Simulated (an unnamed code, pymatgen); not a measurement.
**Diffraction from Li₅Zn₂ with Li on site 2 exchanged with Zn on site 1**

Space group R-3m (no. 166), a = 4.5063 Å, c = 19.0856 Å.

```
site  atom    x    y       z
  6c    Zn    0    0  0.9333
  6c    Li  2/3  1/3  0.9782
  6c    Li    0    0  0.7880
  3b    Li  2/3  1/3     5/6
```

A made-up structure: cell and coordinates come from a r2SCAN relaxation of a made-up starting structure.

The pattern is calculated, not measured: kinematic powder X-ray diffraction, neutral independent atoms without anomalous dispersion, Lorentz-polarisation factor of an unpolarised beam without monochromator (pymatgen; isotropic B of 1.04 Å² (Zn) and 1.41 Å² (Li)). In this Laue class inequivalent planes fall at the same angle; a line is named by one strong member, which may differ between radiations.

Radiation: Cu Kα1 X-rays, λ = 1.54056 Å; lines of intensity 0.1 or more. Sites are counted in the order of the table. The series: Li on site 2 exchanged with Zn on site 1. At x = 0.2 the mixed sites hold 0.8 Zn, 0.2 Li (multiplicity 6); 0.8 Li, 0.2 Zn (multiplicity 6), and the other members scale with x.

The cell is held, so positions stay and only intensities move (strongest line of each pattern = 100).

```csv
2θ (°),hkl,x = 0,0.05,0.08,0.1,0.2
13.91,003,12.8,18.4,22.8,26.4,55.6
23.25,101,100.0,100.0,100.0,100.0,100.0
24.62,012,46.5,48.0,49.1,49.9,55.3
28.03,006,15.4,15.1,14.8,14.7,13.5
29.55,104,0.6,1.4,2.2,2.9,9.3
32.79,015,11.8,12.2,12.5,12.7,14.2
39.98,110,42.9,51.0,57.1,61.8,96.5
40.32,107,40.2,48.0,53.7,58.1,91.1
42.53,113,4.3,6.2,7.7,8.9,18.8
42.60,009,4.9,5.0,5.2,5.2,5.8
44.47,018,19.1,19.4,19.6,19.8,20.8
46.76,021,13.7,13.7,13.6,13.6,13.6
47.52,202,6.9,7.2,7.3,7.5,8.2
49.54,116,16.8,16.4,16.2,16.0,14.7
50.49,024,0.1,0.3,0.4,0.6,1.8
52.63,205,2.7,2.8,2.8,2.9,3.2
53.39,1 0 10,2.7,3.5,4.1,4.6,8.4
57.94,0 0 12,0.2,0.2,0.2,0.2,0.3
58.08,027,11.8,14.1,15.8,17.1,26.8
58.14,0 1 11,0.1,<0.1,<0.1,<0.1,<0.1
59.84,119,9.2,9.4,9.6,9.8,10.7
61.33,208,6.2,6.3,6.4,6.5,6.8
63.17,211,9.4,9.4,9.4,9.4,9.4
63.80,122,4.9,5.0,5.2,5.2,5.8
66.27,214,<0.1,0.2,0.3,0.4,1.4
68.09,125,2.1,2.2,2.2,2.3,2.5
68.19,1 0 13,1.7,1.6,1.5,1.5,1.2
68.74,0 2 10,1.1,1.4,1.7,1.9,3.4
72.62,300,5.4,6.4,7.2,7.8,12.2
72.71,1 1 12,0.6,0.6,0.6,0.7,0.7
72.84,217,10.3,12.3,13.7,14.9,23.3
73.53,0 1 14,4.4,5.3,6.0,6.5,10.2
74.37,303,0.6,0.9,1.1,1.3,2.7
74.51,0 0 15,1.1,1.1,1.2,1.2,1.3
```

Among lines that reach an intensity of 2 and stay in both lists, at x = 0.2 104 rises most in proportion (0.6 to 9.3) and 116 falls most (16.8 to 14.7). Each list is scaled to its own strongest line, so a change of that line moves all others; ratios of lines are what counts.

The contrast between Li and Zn is 27 electrons for X-rays and 7.58 fm for neutrons (-1.9 and 5.68 fm).

The same ends with neutrons of λ = 2.0775 Å (isotropic B of 1.59 Å² (Zn) and 2.41 Å² (Li)), 2θ from 0° to 105°, the lines of either list (24 at most); a dash means under 0.1:

```csv
2θ (°),hkl,x = 0,0.2
18.79,003,9.7,44.4
31.53,101,100.0,100.0
33.42,012,47.4,56.5
38.12,006,21.0,20.7
40.23,104,1.3,13.8
44.75,015,16.8,21.3
54.91,110,0.9,2.1
55.39,107,0.7,1.8
58.56,113,6.2,28.2
58.66,009,7.2,8.2
61.37,018,27.7,28.1
64.70,021,24.6,24.6
65.83,202,12.7,15.2
68.80,116,40.3,39.5
70.22,024,0.4,4.7
73.43,205,6.5,8.3
74.58,1 0 10,4.6,15.2
81.55,0 0 12,0.9,1.3
81.78,027,0.5,1.2
81.87,0 1 11,-,1.0
84.55,119,22.7,25.8
86.90,208,15.2,15.4
89.87,211,28.3,28.3
90.89,122,14.9,17.7
```

Wall times in the study that this comes from, which may hold more runs than are used here (Li5Zn2), all on 4 threads of AMD EPYC 9B45 (Zen 5), shared host:

| program | run | level | atoms | k-mesh | cutoff | runs | wall time |
| --- | --- | --- | --- | --- | --- | --- | --- |
| pymatgen | X-ray powder pattern | – | – | – | – | 4 | 0.79 to 0.85 s each |
| pymatgen | neutron powder pattern | – | – | – | – | 2 | 0.88 to 0.91 s each |
| unnamed code | cell relaxation | r2SCAN | 7 | 7×7×7 | 500 eV | 1 | 8.6 s |

[Logs are printed without paths, hosts, clocks, repeated set-up lines and the standing remarks that a program may print on its own settings, such as how far it seeks lower states.]

[A formula made up here can match a known compound.]
